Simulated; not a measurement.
# 1T-TaSTe monolayer in a perpendicular field

Aim: how the 1T-TaSTe monolayer screens a field along its normal, and what the field does to its bands. A positive field points along +c.

Calculated with an electronic-structure code; plane-wave DFT, PBE-D3(BJ), built-in PAW.

This is a report of a sequence of runs, with most program output left out.

### 1. Starting point

The cell holds 3 atoms: 1 Te, 1 Ta and 1 S. Its edges and angles: a = 3.763 Å, b = 3.763 Å, c = 37.795 Å, α = 90.0°, β = 90.0°, γ = 120.0°. Vacuum lies along c.

### 2. Relaxing the slab

The starting cell is a guess, so the in-plane lattice and the atoms are relaxed first, with the slab cut off from its images along the normal.

Contents of input.yaml:

```yaml
crystal:
  lattice:
    - [3.762645, 0.0, 0.0]
    - [-1.8813225, 3.2585461554, 0.0]
    - [0.0, 0.0, 37.7947247295]
  atoms:
    - { symbol: Te, position: [0.6666666667, 0.3333333333, 0.4550899662] }
    - { symbol: Ta, position: [0.0, 0.0, 0.5071116983], spin: 1.0 }
    - { symbol: S, position: [0.3333333333, 0.6666666667, 0.5449100338] }
  periodic: [true, true, false]
magnetization:
  spin_polarized: true
kpoints:
  mp_grid: { grid: [12, 12, 1] }
hamiltonian:
  xc: pbe
  dispersion: d3bj
scf:
  occupations: { method: fermi_dirac, width: 0.05 }
  convergence: { dr2_threshold: 1.0e-09 }
relax:
  f_tol: 0.004
  max_steps: 90
  cell: {}
output:
  write_potential: true
  write_density: true
  volumetric_format: npy
```

The run is started by

```bash
$ dft run input.yaml --threads 2 --pin off --max-ram 3072MiB --backend cpu --events-out ev --progress --plain --runs-dir out
```

Elapsed: 2.3 min, on 2 threads of Arm Neoverse V2, shared host; peak memory 0.85 GiB; 4.6 min of CPU time.

Relaxation path:

| step | energy less that of the first step (eV) | largest force component (eV/Å) | volume (Å³) |
| --- | --- | --- | --- |
| 1 | 0.0000 | 1.4210 | 463.39 |
| 2 | -0.2480 | 1.3555 | 445.99 |
| 3 | -0.4906 | 0.0904 | 418.70 |
| 4 | -0.5217 | 0.1269 | 396.39 |
| 5 | -0.5237 | 0.0309 | 400.68 |
| 6 | -0.5238 | 0.0011 | 400.35 |
| 7* | -0.5226 | 0.0016 | 400.35 |

Relaxation steps marked * repeat the geometry before them on a plane-wave basis chosen anew for their cell, so energy and pressure can jump there.

The run keeps the 6 symmetry operations that it works with, so distortions that break them were not tested.

| cell as run | before | after | change |
| --- | --- | --- | --- |
| a (Å) | 3.763 | 3.497 | -7.1 % |
| b (Å) | 3.763 | 3.497 | -7.1 % |

The atoms that moved most (Å, along periodic axes as changes of fractional coordinates times the final cell, across vacuum about the mean position):

| atom | dx | dy | dz | length |
| --- | --- | --- | --- | --- |
| Te1 | 0.000 | 0.000 | 0.019 | 0.019 |
| S3 | 0.000 | 0.000 | -0.017 | 0.017 |

Final coordinates:

```xyz
3
Lattice="3.4974 0.0000 0.0000 -1.7487 3.0288 0.0000 0.0000 0.0000 37.7947" Properties=species:S:1:pos:R:3
Te    1.7487    1.0096   17.2191
Ta    0.0000    0.0000   19.1643
S     0.0000    2.0192   20.5775
```

Numbers from this step:

```yaml
energy_at_zero_smearing: -17817.1639 eV
```

The lattice constant a goes from 3.763 to 3.497 Å.

### 3. Atoms held, field 0

A sawtooth potential applies the field, turning back in the middle of the vacuum. With the dipole correction the typed value is the field outside the slab. The induced dipole is small, so the SCF threshold is tight.

The cell differs from the one that the last finished run ended in (c 37.795 → 21.358 Å).

Contents of input.yaml:

```yaml
crystal:
  lattice:
    - [3.4973568748, 0.0, 0.0]
    - [-1.7486784374, 3.0287998996, 0.0]
    - [0.0, 0.0, 21.358367184]
  atoms:
    - { symbol: Te, position: [0.6666666667, 0.3333333333, 0.4213805261] }
    - { symbol: Ta, position: [0.0, 0.0, 0.5124513414] }
    - { symbol: S, position: [0.3333333333, 0.6666666667, 0.5786194739] }
kpoints:
  mp_grid: { grid: [12, 12, 1] }
  band_path:
    path: [[0, 0, 0], [0.5, 0, 0], [0.33333333, 0.33333333, 0], [0, 0, 0]]
    npoints: 16
hamiltonian:
  xc: pbe
  dispersion: d3bj
scf:
  occupations: { method: fermi_dirac, width: 0.02585 }
  convergence: { dr2_threshold: 1.0e-10 }
efield:
  axis: 3
  dipole_correction: true
  ramp_position: 0.97
  ramp_width: 0.06
  amplitude: 0
output:
  dos: { projected: true, e_range: [-6, 5] }
  write_potential: true
  write_density: true
  volumetric_format: npy
  elf: true
```

Run time: 8.4 s. Hardware: 2 threads; peak memory 0.47 GiB; 16 s of CPU time.

This step gave:

```yaml
energy_at_zero_smearing: -17817.1623 eV
work_function_upper_face: 4.909 eV
work_function_lower_face: 4.071 eV
dipole_along_the_normal: -0.04907 e·Å
step_between_the_vacuum_levels: 0.8383 eV
```

Running mean over a fixed 2.5 Å (it still follows the layers) of the planar mean; the ramp of the sawtooth is left out. Table of electron's electrostatic potential energy less the Fermi level by z:

| z (Å) | electron's electrostatic potential energy less the Fermi level (eV) |
| --- | --- |
| 3.0 | 4.07 |
| 3.5 | 4.07 |
| 4.0 | 4.07 |
| 4.5 | 4.07 |
| 5.0 | 4.07 |
| 5.5 | 4.05 |
| 6.0 | 4.00 |
| 6.5 | 3.78 |
| 7.0 | 2.89 |
| 7.5 | 1.44 |
| 8.0 | 0.486 |
| 8.5 | -1.11 |
| 9.0 | -2.72 |
| 9.5 | -4.77 |
| 10.0 | -6.97 |
| 10.5 | -8.76 |
| 11.0 | -9.49 |
| 11.5 | -9.67 |
| 12.0 | -7.79 |
| 12.5 | -4.18 |
| 13.0 | -1.27 |
| 13.5 | 1.24 |
| 14.0 | 3.42 |
| 14.5 | 4.58 |
| 15.0 | 4.84 |
| 15.5 | 4.90 |
| 16.0 | 4.91 |
| 16.5 | 4.91 |
| 17.0 | 4.91 |
| 17.5 | 4.91 |
| 18.0 | 4.91 |

The density of states has structure finer than the step of the table below, so its rows give means over 0.2 eV, whole bins alone (the curve runs from -6 to 1.99 eV). Peaks (eV: height): -5.01: 20.1, -4.70: 6.09, -4.02: 9.71, -3.79: 8.07, -3.57: 7.91, -2.80: 6.84, 0.01: 6.56.

Table of density of states by energy, zero at the Fermi level; means over each step:

energy (eV), density of states (states/eV a cell) and a bar:
```
     -5.8        1.9 #########
     -5.6        2.1 ##########
     -5.4        2.4 #############
     -5.2        1.0 ####
     -5.0        5.1 #############################
     -4.8        2.8 ###############
     -4.6        2.1 ###########
     -4.4        1.0 ####
     -4.2        3.7 ####################
     -4.0        3.4 ###################
     -3.8        5.2 ##############################
     -3.6        4.3 #########################
     -3.4        1.1 #####
     -3.2        1.0 ####
     -3.0        1.8 #########
     -2.8        4.0 #######################
     -2.6        3.2 ##################
     -2.4        2.2 ###########
     -2.2        1.7 ########
     -2.0        1.2 #####
     -1.8        1.1 #####
     -1.6        1.1 #####
     -1.4        1.1 #####
     -1.2        1.1 #####
     -1.0        0.7 ##
     -0.8        1.0 ####
     -0.6        1.2 #####
     -0.4        1.4 #######
     -0.2        1.9 ##########
      0.0        3.2 #################
      0.2        1.8 #########
      0.4        0.6 ##
      0.6        0.4 
      0.8        0.4 
      1.0        3.3 ##################
      1.2        3.4 ###################
      1.4        1.9 ##########
      1.6        1.9 #########
      1.8        2.3 ############
```

Projected DOS per atom over height of the atomic layer and energy from the Fermi level. Layers: Te Ta S from below.

Values in states/eV, 22 rows by 3 columns, each cell a mean:
```
0.37 1.79 0.15
0.41 1.26 0.18
0.91 2.04 0.42
0.11 0.18 0.05
0.14 0.56 0.11
0.34 1.69 0.37
0.26 0.97 0.26
0.19 0.69 0.19
0.38 0.41 0.10
0.57 0.40 0.14
0.57 0.36 0.17
0.92 0.32 0.38
1.56 0.42 0.80
1.65 0.53 0.69
0.38 0.28 0.51
0.73 1.57 2.38
0.81 1.14 1.76
0.36 0.50 0.72
0.78 0.71 1.16
0.99 0.51 1.04
0.56 0.74 0.94
0.52 0.60 0.68
```
Columns: height of the atomic layer (Å) from 9 to 12.4 (not evenly spaced); rows upwards: energy from the Fermi level (eV) from -5.96 to 1.96.

The electronic bands at the labelled points (eV, zero at the Fermi level):

| point | band 14 | band 15 | band 16 | band 17 | band 18 | band 19 | band 20 | band 21 |
| --- | --- | --- | --- | --- | --- | --- | --- | --- |
| Γ | -3.62 | -2.98 | 0.08 | 0.08 | 0.34 | 0.61 | 0.61 | 3.29 |
| halfway | -3.52 | -3.50 | -2.28 | -1.04 | -0.47 | 1.22 | 1.68 | 3.24 |
| M | -4.04 | -3.68 | -2.80 | -1.16 | -0.98 | 2.16 | 2.33 | 3.09 |
| halfway | -4.02 | -3.86 | -2.98 | -2.80 | 0.05 | 1.77 | 1.99 | 3.28 |
| K | -4.94 | -3.66 | -3.48 | -3.15 | 0.97 | 1.23 | 1.24 | 3.69 |
| halfway | -4.03 | -3.39 | -2.41 | -1.94 | 0.01 | 0.95 | 1.98 | 2.96 |
| Γ | -3.62 | -2.98 | 0.08 | 0.08 | 0.34 | 0.61 | 0.61 | 3.29 |

Electrostatic potential energy in the ca plane at fractional y = 0.000, with atoms of Ta within 0.2 Å of it. With pseudopotentials it is smooth inside the atoms' cores, unlike the true potential.

Ten even steps from '0' (-34 eV) to '9' (5 eV), each cell a mean:
```
99999999999999998610001689999999999999999999
99999999999999888741014789999999999999999999
99999999999998778876567889999999999999999999
99999999999987556888888888999999999999999999
99999999999987546888888878999999999999999999
99999999999987667887778888999999999999999999
99999999999998888863236889999999999999999999
99999999999999998620002689999999999999999999
99999999999999998500000589999999999999999999
```
Columns run along c (16.0 Å, from fractional 0.17 to 0.92 of the cell; values clipped at the 3rd and 97th percentile), rows up along a (3.5 Å). Atoms in or near the plane, at fractional coordinates: Ta at (0.51, 0.00).

ELF in the ca plane at fractional y = 0.000, with atoms of Ta within 0.2 Å of it. It is the smooth field of the valence electrons, not physical close to the nuclei.

Ten even steps from '0' (0.00) to '9' (0.76), each cell a mean:
```
00000000000000000012323865851210000000000000
00000000000000001345653588633431000000000000
00000000000000135777775222257875210000000000
00000000000001368986677533589998520000000000
00000000000001369986677544689998631000000000
00000000000000247887776322479986410000000000
00000000000000013566764355335653100000000000
00000000000000000123433798842220000000000000
00000000000000000012223842851110000000000000
```
Columns run along c (16.0 Å, from fractional 0.09 to 0.84 of the cell), rows up along a (3.5 Å). Atoms in or near the plane, at fractional coordinates: Ta at (0.51, 0.00).

Valence density in the ca plane at fractional y = 0.000, with atoms of Ta within 0.2 Å of it. It is the smooth field of the valence electrons, not physical close to the nuclei.

Ten steps, logarithmic in the rise over the least value, from '0' (0.0 e/Å³) to '9' (4.3 e/Å³), each cell a mean:
```
00000000000000000122346899974211000000000000
00000000000000001233444688754321000000000000
00000000000000011344444455444432100000000000
00000000000000012345544333445442100000000000
00000000000000012345554333445542100000000000
00000000000000012345544444444432100000000000
00000000000000001234444567644321000000000000
00000000000000001123345899864321000000000000
00000000000000000122346999974210000000000000
```
Columns run along c (16.0 Å, from fractional 0.09 to 0.84 of the cell), rows up along a (3.5 Å). Atoms in or near the plane, at fractional coordinates: Ta at (0.51, 0.00).

The work function of the upper face is 4.91 eV.

### 4. Single point, field 0.1 V/Å

input.yaml, as its differences from that of step 3:

```diff
@@ -25,5 +25,4 @@
   ramp_width: 0.06
-  amplitude: 0
+  amplitude: 0.1
 output:
-  dos: { projected: true, e_range: [-6, 5] }
   write_potential: true
@@ -31,2 +30 @@
   volumetric_format: npy
-  elf: true
```

It took 8.8 s on 2 threads; peak memory 0.45 GiB.

The dipole is -0.0159 e·Å, 0.0332 e·Å from its value without field.

### 5. Single point, field -0.1 V/Å

input.yaml, as its differences from that of step 4:

```diff
@@ -25,3 +25,3 @@
   ramp_width: 0.06
-  amplitude: 0.1
+  amplitude: -0.1
 output:
```

The job ended after 8.5 s (2 threads; peak memory 0.45 GiB; 17 s of CPU time).

The dipole is -0.0822 e·Å, -0.0331 e·Å from its value without field.

### 6. Response, atoms held

This step: plane-wave DFT, PBE-D3(BJ), built-in PAW; response to a field along the normal, atoms held.

The dipoles give the slope, and the difference of two potentials shows where the field is screened.

This step gave:

```yaml
equivalent_conductor_thickness_p_eps_0ae: 5.664 Å
distance_between_the_outer_atoms: 3.358 Å
```

Dipole of the cell against applied field:

| applied field (V/Å) | dipole of the cell (e·Å) |
| --- | --- |
| -0.1000 | -0.0822 |
| 0.0000 | -0.0491 |
| 0.1000 | -0.0159 |

Local field over the applied field, running mean. From the potentials at -0.1 and 0.1 V/Å; running mean over 2.5 Å. Local field over applied field against z:

| z (Å) | local field over applied field |
| --- | --- |
| 4.5 | 0.997 |
| 5.0 | 0.991 |
| 5.5 | 0.975 |
| 6.0 | 0.937 |
| 6.5 | 0.854 |
| 7.0 | 0.713 |
| 7.5 | 0.541 |
| 8.0 | 0.364 |
| 8.5 | 0.200 |
| 9.0 | 0.0820 |
| 9.5 | 0.0408 |
| 10.0 | 0.0342 |
| 10.5 | 0.0298 |
| 11.0 | 0.0418 |
| 11.5 | 0.0674 |
| 12.0 | 0.110 |
| 12.5 | 0.218 |
| 13.0 | 0.382 |
| 13.5 | 0.562 |
| 14.0 | 0.734 |
| 14.5 | 0.873 |
| 15.0 | 0.951 |
| 15.5 | 0.983 |
| 16.0 | 0.995 |
| 16.5 | 0.998 |
| 17.0 | 0.999 |

Electrons, planar mean, per unit field. The induced electron density by z:

z (Å), induced electron density (e/Å³ per V/Å) and a bar from the least value:
```
      4.5    0.00001 ###############
      5.0    0.00004 ################
      5.5    0.00012 ################
      6.0    0.00031 #################
      6.5    0.00079 ###################
      7.0    0.00179 ########################
      7.5    0.00320 ##############################
      8.0    0.00311 ##############################
      8.5    0.00093 ####################
      9.0    0.00066 ##################
      9.5    0.00055 ##################
     10.0   -0.00080 ############
     10.5   -0.00100 ###########
     11.0    0.00107 ####################
     11.5    0.00022 ################
     12.0   -0.00087 ###########
     12.5   -0.00079 ############
     13.0   -0.00326 #
     13.5   -0.00339 
     14.0   -0.00170 ########
     14.5   -0.00065 ############
     15.0   -0.00022 ##############
     15.5   -0.00007 ###############
     16.0   -0.00002 ###############
     16.5   -0.00001 ###############
     17.0    0.00000 ###############
```

By hand: between -0.1 and 0.1 V/Å the dipole changes by 0.06632 e·Å, a slope of 0.3316 e·Å²/V. A perfect conductor of thickness t has p = ε₀AEt, so t = 180.95 × 0.3316 / 10.593 = 5.66 Å (e/ε₀ = 180.95 V·Å, A in Å²).

The induced dipole is that of a conductor 5.66 Å thick.

### 7. Summary of results

```
gap without field                          : none
work function, upper face                  : 4.91 eV
step between the vacuum levels             : 0.838 eV
equivalent conductor thickness, atoms held : 5.66 Å
```

The induced dipole equals that of a perfect conductor 5.66 Å thick, while the outer atoms lie 3.36 Å apart. The two faces differ: the vacuum level above lies 0.84 eV higher than the one below. There is no gap over 0.03 eV, with or without the field. The first relaxation ran with spin and lost its moment, and the later runs have none; other magnetic states were not tried. Spin-orbit coupling is left out, which matters for the bands of elements this heavy.

[Logs are printed without paths, hosts, clocks, repeated set-up lines and the standing remarks that a program may print on its own settings, such as how far it seeks lower states.]

[Hosts, paths, dates, database ids (printed as entryN), source tags and the programs' standing remarks are cut or masked in the printed files.]

[Maps of the electrostatic potential energy from the program leave out the sawtooth potential of an applied field or a dipole correction, so their vacuum need not be flat; planar profiles and work functions include it.]

[The density of states shown here was stored with 400 of the rows of the run's finer table, so its peaks can read low, often by over a quarter, or be missed, and its means over a window can be off by a tenth or more.]
